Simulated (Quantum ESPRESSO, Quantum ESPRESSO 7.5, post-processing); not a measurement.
# 2H-WSSe, 2 layers, AA' stacking, stepped through the field along the normal

Aim: how the results for 2H-WSSe, 2 layers, AA' stacking change with the field along the normal.

Method: plane-wave DFT, PBE, GBRV ultrasoft pseudopotentials (geometry by pw.x at PBE-D3(BJ), GBRV ultrasoft), in Quantum ESPRESSO 7.5.

Report form: the programs' logs are mostly left out.

### Step 1. The starting structure

The cell holds 6 atoms: 2 Se, 2 W and 2 S. Its edges and angles: a = 3.250 Å, b = 3.250 Å, c = 27.410 Å, α = 90.0°, β = 90.0°, γ = 120.0°. It derives from WSSe. Vacuum lies along c.

Set-up: Cell and atoms are relaxed without a field with a D3(BJ) correction and then held. Sawtooth field with dipole correction, 17 Å of vacuum in the starting cell, Fermi-Dirac smearing of 0.002 Ry; bands along a path at each field.

Members -0.05, 0.1, -0.1, 0.2, -0.2, 0.3 and -0.3 took the same steps and show in the table alone.

This sheet is a model structure: its symmetry is held, and its stability is not tested here.

### Step 2. Variable-cell relaxation of the reference

What the set-up leaves free in this member is relaxed.

File ref.relax.in:

```
&control
  prefix = 'ref.relax'
  outdir = './out'
  pseudo_dir = './pseudo'
  nstep = 80
  forc_conv_thr = 0.0004
  calculation = 'vc-relax'
  etot_conv_thr = 1e-06
/
&system
  ibrav = 0
  nat = 6
  ntyp = 3
  ecutwfc = 50
  ecutrho = 250
  vdw_corr = 'grimme-d3'
  dftd3_version = 4
  occupations = 'smearing'
  smearing = 'fd'
  degauss = 0.004
/
&electrons
  conv_thr = 1e-09
  mixing_beta = 0.4
  electron_maxstep = 120
  mixing_mode = 'plain'
/
&ions
/
&cell
  cell_dofree = '2Dxy'
  press_conv_thr = 0.3
/
ATOMIC_SPECIES
  Se  78.9710  se_pbe_v1.uspp.F.UPF
  W   183.8400  w_pbe_v1.2.uspp.F.UPF
  S   32.0600  s_pbe_v1.4.uspp.F.UPF
CELL_PARAMETERS angstrom
  3.25000000000000 0.00000000000000 0.00000000000000
  -1.62500000000000 2.81458256229943 0.00000000000000
  0.00000000000000 0.00000000000000 27.40962561680054
ATOMIC_POSITIONS crystal
  Se  0.333333333300 0.666666666700 0.310110036483
  W   0.000000000000 0.000000000000 0.379819851598
  S   0.333333333300 0.666666666700 0.441626346074
  Se  0.000000000000 0.000000000000 0.558373653926
  W   0.333333333300 0.666666666700 0.628083469041
  S   0.000000000000 0.000000000000 0.689889963517
K_POINTS automatic
  12 12 1 0 0 0
```

On the command line:

```console
$ OMP_NUM_THREADS=1 mpirun -n 4 pw.x -nk 4 -in ref.relax.in > ref.relax.out
```

Run time: 21 min. Hardware: 4 MPI ranks of Arm Neoverse V2, shared host; peak memory 1.4 GiB; 86 min of CPU time.

Step by step (22 of 25):

```csv
step,energy less that of the first step (eV),largest force (eV/Å),volume (Å³)
1,0.0000,2.6931,250.73
2,-0.5679,1.9605,246.63
3,-0.9234,0.9508,242.93
4,-1.0022,0.1158,240.95
6,-1.0160,0.1366,243.23
7,-1.0219,0.1134,245.03
8,-1.0234,0.0560,246.08
9,-1.0236,0.0422,246.17
10,-1.0239,0.0593,246.20
11,-1.0245,0.0797,246.24
12,-1.0253,0.1033,246.27
14,-1.0287,0.1651,246.36
15,-1.0317,0.2062,246.42
16,-1.0359,0.2548,246.49
17,-1.0417,0.3079,246.58
18,-1.0485,0.3531,246.67
19,-1.0527,0.3298,246.67
20,-1.0557,0.2543,246.56
22,-1.0599,0.0922,246.32
23,-1.0605,0.0014,246.19
24,-1.0605,0.0001,246.19
25,-1.0585,0.0002,246.19
```

```csv
cell as run,before,after,change
a (Å),3.250,3.220,-0.9 %
b (Å),3.250,3.220,-0.9 %
```

The atoms that moved most (Å, along periodic axes as changes of fractional coordinates times the final cell, across vacuum about the mean position):

```csv
atom,dx,dy,dz,length
Se1,0.000,0.000,0.435,0.435
S6,0.000,0.000,-0.421,0.421
W5,0.000,0.000,-0.271,0.271
W2,0.000,0.000,0.244,0.244
S3,0.000,0.000,0.092,0.092
Se4,0.000,0.000,-0.079,0.079
```

Final coordinates:

```cif
data_structure
_symmetry_space_group_name_H-M 'P 1'
_symmetry_Int_Tables_number 1
_cell_length_a 3.2205
_cell_length_b 3.2205
_cell_length_c 27.4096
_cell_angle_alpha 90.000
_cell_angle_beta 90.000
_cell_angle_gamma 120.000
_cell_volume 246.19
loop_
_atom_site_label
_atom_site_type_symbol
_atom_site_fract_x
_atom_site_fract_y
_atom_site_fract_z
_atom_site_occupancy
Se1 Se 0.33333 0.66667 0.32598 1
W2 W 0.00000 0.00000 0.38872 1
S3 S 0.33333 0.66667 0.44500 1
Se4 Se 0.00000 0.00000 0.55548 1
W5 W 0.33333 0.66667 0.61820 1
S6 S 0.00000 0.00000 0.67453 1
```

 The last row is no step: it is a fresh SCF in the final cell with a new plane-wave basis, +2 meV from the row before.

Read from the output:

| Quantity | Value |
| --- | --- |
| free energy | -6178.9243 eV |
| Fermi energy | 3.040 eV |

### Step 3. Ground state, 0 V/Å

The self-consistent run of this member.

Level of this step: plane-wave DFT, PBE, GBRV ultrasoft pseudopotentials (Quantum ESPRESSO 7.5).

File m0.scf.in:

```
&control
  prefix = 'm0.scf'
  outdir = './out'
  pseudo_dir = './pseudo'
  calculation = 'scf'
  tprnfor = .true.
  tefield = .true.
  dipfield = .true.
/
&system
  ibrav = 0
  nat = 6
  ntyp = 3
  ecutwfc = 40
  ecutrho = 200
  occupations = 'smearing'
  smearing = 'fd'
  degauss = 0.002
  edir = 3
  emaxpos = 0.97
  eopreg = 0.04
  eamp = 0.0
  nbnd = 32
/
&electrons
  conv_thr = 1e-09
  mixing_beta = 0.4
  electron_maxstep = 120
  mixing_mode = 'plain'
/
ATOMIC_SPECIES
  Se  78.9710  se_pbe_v1.uspp.F.UPF
  W   183.8400  w_pbe_v1.2.uspp.F.UPF
  S   32.0600  s_pbe_v1.4.uspp.F.UPF
CELL_PARAMETERS angstrom
  3.22046184700000 0.00000000000000 0.00000000000000
  -1.61023092400000 2.78900177200000 0.00000000000000
  0.00000000000000 0.00000000000000 27.40962561700000
ATOMIC_POSITIONS crystal
  Se  0.333333333300 0.666666666700 0.325977280300
  W   0.000000000000 0.000000000000 0.388718857000
  S   0.333333333300 0.666666666700 0.445000037500
  Se  0.000000000000 0.000000000000 0.555476934100
  W   0.333333333300 0.666666666700 0.618199931800
  S   0.000000000000 0.000000000000 0.674530280000
K_POINTS automatic
  12 12 1 0 0 0
```

On the command line:

```console
$ OMP_NUM_THREADS=1 mpirun -n 4 pw.x -nk 4 -in m0.scf.in > m0.scf.out
```

Elapsed: 2.7 min, on 4 MPI ranks; peak memory 0.83 GiB.

Numbers from this step:

```
free energy                          : -6176.5726 eV
Fermi energy                         : 3.062 eV
dipole along the normal              : -0.06856 e·Å
valence top, on the run's zero       : 2.566 eV
conduction bottom, on the run's zero : 3.597 eV
gap by band count                    : 1.031 eV
```

### Step 4. Potential by pp.x, 0 V/Å

plot_num = 11 writes the bare and Hartree potential, from which vacuum levels or, in a crystal, the mean potential are read.

File m0.pot.in:

```
&inputpp
  prefix = 'm0.scf'
  outdir = './out'
  filplot = 'm0.pot.dat'
  plot_num = 11
/
```

On the command line:

```console
$ OMP_NUM_THREADS=1 mpirun -n 4 pp.x -in m0.pot.in > m0.pot.out
```

Elapsed: 1.3 s, on 4 MPI ranks; peak memory 0.16 GiB.

Numbers from this step:

```
slope of the potential above                                          : 3.96e-5 eV/Å
upper vacuum line continued to the top atoms, over the valence top    : 5.692 eV
slope of the potential below                                          : -5.05e-5 eV/Å
lower vacuum line continued to the bottom atoms, over the valence top : 4.310 eV
vacuum level at the upper face over the valence top of the mesh       : 5.692 eV
vacuum level at the lower face over the valence top of the mesh       : 4.311 eV
```

The potential energy, planar mean oscillates, so the rows of the table below give means over windows of 1 Å about each position, cut where the curve ends. Its maxima inside the range that stand out by 2 % of the span (Å: eV): 9.7: -6.00, 11.5: -7.07, 13.7: 4.00, 16.0: -5.40, 17.8: -6.36, 26.4: 5.69. Its minima: 8.9: -17.9, 10.6: -12.5, 12.2: -13.7, 15.2: -17.3, 16.9: -11.9, 18.5: -13.1.

Electrostatic potential energy of an electron, with the sawtooth; zero at the highest filled level of the SCF mesh. Potential energy, planar mean against z; means over each step:

```csv
z (Å),"potential energy, planar mean (eV)"
0,4.41
1,4.31
2,4.31
3,4.31
4,4.31
5,4.31
6,4.30
7,4.06
8,-0.557
9,-14.5
10,-8.49
11,-10.4
12,-11.0
13,-0.536
14,2.69
15,-12.1
16,-8.02
17,-10.7
18,-9.15
19,-4.32
20,5.05
21,5.66
22,5.69
23,5.69
24,5.69
25,5.69
26,5.69
27,5.29
```

### Step 5. Band structure, 0 V/Å

Bands along a path place the edges.

m0.bands.in is the input of step 3 with these lines changed:

```diff
@@ -1,7 +1,6 @@
 &control
-  prefix = 'm0.scf'
+  prefix = 'm0.bands'
   outdir = './out'
   pseudo_dir = './pseudo'
-  calculation = 'scf'
-  tprnfor = .true.
+  calculation = 'bands'
   tefield = .true.
@@ -25,6 +24,6 @@
 &electrons
-  conv_thr = 1e-09
+  conv_thr = 1e-07
   mixing_beta = 0.4
   electron_maxstep = 120
-  mixing_mode = 'plain'
+  mixing_mode = 'local-TF'
 /
@@ -45,3 +44,7 @@
   S   0.000000000000 0.000000000000 0.674530280000
-K_POINTS automatic
-  12 12 1 0 0 0
+K_POINTS crystal_b
+4
+  0.0000000000 0.0000000000 0.0000000000 10
+  0.5000000000 0.0000000000 0.0000000000 10
+  0.3333333333 0.3333333333 0.0000000000 10
+  0.0000000000 0.0000000000 0.0000000000 1
```

On the command line:

```console
$ cp -r out/m0.scf.save out/m0.bands.save
$ cp out/m0.scf.xml out/m0.bands.xml
$ OMP_NUM_THREADS=1 mpirun -n 4 pw.x -nk 4 -in m0.bands.in > m0.bands.out
```

Run time: 49 s. Hardware: 4 MPI ranks; peak memory 0.44 GiB; 3.2 min of CPU time.

Band numbers count within the set of bands kept for display. Electronic bands along the path, in eV, zero at the highest filled level of the SCF mesh; v1 is the highest filled band, c1 the lowest empty one:

```csv
point,v4,v3,v2,v1,c1,c2,c3,c4
Γ,-1.28,-1.28,-0.68,0.00,2.23,2.23,2.50,2.50
halfway,-1.83,-1.62,-1.51,-0.92,1.32,1.81,2.01,2.47
M,-1.69,-1.68,-1.03,-1.01,2.03,2.29,2.68,2.97
halfway,-2.75,-2.26,-1.09,-0.43,1.71,2.34,2.60,2.77
K,-2.98,-2.44,-0.73,-0.08,1.10,1.75,2.19,3.06
halfway,-2.10,-1.51,-1.43,-0.78,1.03,1.72,1.90,2.35
Γ,-1.28,-1.28,-0.68,0.00,2.23,2.23,2.50,2.50
```

Along this path the valence top lies at Γ and the conduction bottom between K and Γ.

### Step 6. SCF with pw.x, 0.05 V/Å

m1.scf.in is the input of step 3 with these lines changed:

```diff
@@ -1,3 +1,3 @@
 &control
-  prefix = 'm0.scf'
+  prefix = 'm1.scf'
   outdir = './out'
@@ -21,3 +21,3 @@
   eopreg = 0.04
-  eamp = 0.0
+  eamp = 0.00097235
   nbnd = 32
@@ -29,2 +29,3 @@
   mixing_mode = 'plain'
+  startingpot = 'file'
 /
```

On the command line:

```console
$ cp -r out/m0.scf.save out/m1.scf.save
$ OMP_NUM_THREADS=1 mpirun -n 4 pw.x -nk 4 -in m1.scf.in > m1.scf.out
```

Wall time 2 min (4 MPI ranks); peak memory 0.91 GiB.

Read from the output:

| Item | Value |
| --- | --- |
| free energy | -6176.5698 eV |
| Fermi energy | 3.063 eV |
| dipole along the normal | -0.04183 e·Å |
| valence top, on the run's zero | 2.587 eV |
| conduction bottom, on the run's zero | 3.583 eV |
| gap by band count | 0.9956 eV |

### Step 7. Ground state, 0.4 V/Å

m9.scf.in is the input of step 6 with these lines changed:

```diff
@@ -1,3 +1,3 @@
 &control
-  prefix = 'm1.scf'
+  prefix = 'm9.scf'
   outdir = './out'
@@ -21,3 +21,3 @@
   eopreg = 0.04
-  eamp = 0.00097235
+  eamp = 0.00777876
   nbnd = 32
```

On the command line:

```console
$ cp -r out/m0.scf.save out/m9.scf.save
$ OMP_NUM_THREADS=1 mpirun -n 4 pw.x -nk 4 -in m9.scf.in > m9.scf.out
```

It took 3.6 min on 4 MPI ranks; peak memory 0.98 GiB.

Read from the output:

```
free energy                          : -6176.5880 eV
Fermi energy                         : 3.090 eV
dipole along the normal              : 0.1458 e·Å
valence top, on the run's zero       : 2.749 eV
conduction bottom, on the run's zero : 3.471 eV
gap by band count                    : 0.7218 eV
```

### Step 8. Ground state, -0.4 V/Å

m10.scf.in is the input of step 7 with these lines changed:

```diff
@@ -1,3 +1,3 @@
 &control
-  prefix = 'm9.scf'
+  prefix = 'm10.scf'
   outdir = './out'
@@ -21,3 +21,3 @@
   eopreg = 0.04
-  eamp = 0.00777876
+  eamp = -0.00777876
   nbnd = 32
```

On the command line:

```console
$ cp -r out/m0.scf.save out/m10.scf.save
$ OMP_NUM_THREADS=1 mpirun -n 4 pw.x -nk 4 -in m10.scf.in > m10.scf.out
```

Run time: 3.4 min. Hardware: 4 MPI ranks; peak memory 1.1 GiB.

This step gave:

| Item | Value |
| --- | --- |
| free energy | -6176.6428 eV |
| Fermi energy | 3.017 eV |
| dipole along the normal | -0.2824 e·Å |
| valence top, on the run's zero | 2.429 eV |
| conduction bottom, on the run's zero | 3.677 eV |
| gap by band count | 1.248 eV |

### Step 9. The series side by side

The series in one table, energies over the lowest:

```csv
the field along the normal,dipole (e Å),gap along the path (eV),"upper vacuum line at the top atoms, over the zero (eV)","lower vacuum line at the bottom atoms, over the zero (eV)",energy (eV)
-0.4 V/Å,-0.2824,1.248,5.996,4.129,0.0000
-0.3 V/Å,-0.2289,1.207,5.926,4.18,0.0256
-0.2 V/Å,-0.1756,1.156,5.852,4.226,0.0458
-0.1 V/Å,-0.1222,1.096,5.775,4.269,0.0607
-0.05 V/Å,-0.09542,1.065,5.734,4.29,0.0661
0 V/Å,-0.06856,1.031,5.692,4.31,0.0702
0.05 V/Å,-0.04183,0.996,5.651,4.33,0.0730
0.1 V/Å,-0.01516,0.9588,5.609,4.348,0.0744
0.2 V/Å,0.03843,0.883,5.523,4.386,0.0732
0.3 V/Å,0.09202,0.8033,5.435,4.423,0.0667
0.4 V/Å,0.1458,0.722,5.346,4.461,0.0548
```

### Step 10. The arithmetic

4πα/A = 180.95 × 0.5352 e Å²/V / 8.982 Å² = 10.78 Å.

In linear response the energy changes by −(p₀ + p)E/2: at 0.2 V/Å, −(-0.0686 + 0.0384) × 0.2/2 = 0.0030 eV; the runs give 0.0030 eV.

### Step 11. Summary of results

| Item | Value |
| --- | --- |
| 4πα/A from the weak fields | 10.78 Å |
| gap along the path, at -0.4 V/Å and at 0.4 V/Å | 1.25, 0.72 eV |
| upper vacuum line at the top atoms, over the zero, at -0.4 V/Å and at 0.4 V/Å | 6.00, 5.35 eV |
| lower vacuum line at the bottom atoms, over the zero, at -0.4 V/Å and at 0.4 V/Å | 4.13, 4.46 eV |

**Reading.** The series holds 11 members; 4πα/A from the weak fields: 10.78 Å (PBE, GBRV ultrasoft). The strongest fields leave the weak-field line by 0.2 % of the induced dipole. From -0.4 V/Å to 0.4 V/Å the gap along the path falls from 1.25 to 0.72 eV. From -0.4 V/Å to 0.4 V/Å the upper vacuum line at the top atoms, over the zero falls from 6.00 to 5.35 eV. From -0.4 V/Å to 0.4 V/Å the lower vacuum line at the bottom atoms, over the zero rises from 4.13 to 4.46 eV. Ions are held; semilocal gaps are too small; in strong fields empty levels can belong to the vacuum; one stacking.

[Logs are printed without paths, hosts, clocks, repeated set-up lines and the standing remarks that a program may print on its own settings, such as how far it seeks lower states.]

[Hosts, paths, dates, database ids (printed as entryN), source tags and the programs' standing remarks are cut or masked in the printed files.]

[Maps of the electrostatic potential energy from the unnamed code leave out the sawtooth potential of an applied field or a dipole correction, so their vacuum need not be flat; planar profiles and work functions include it.]
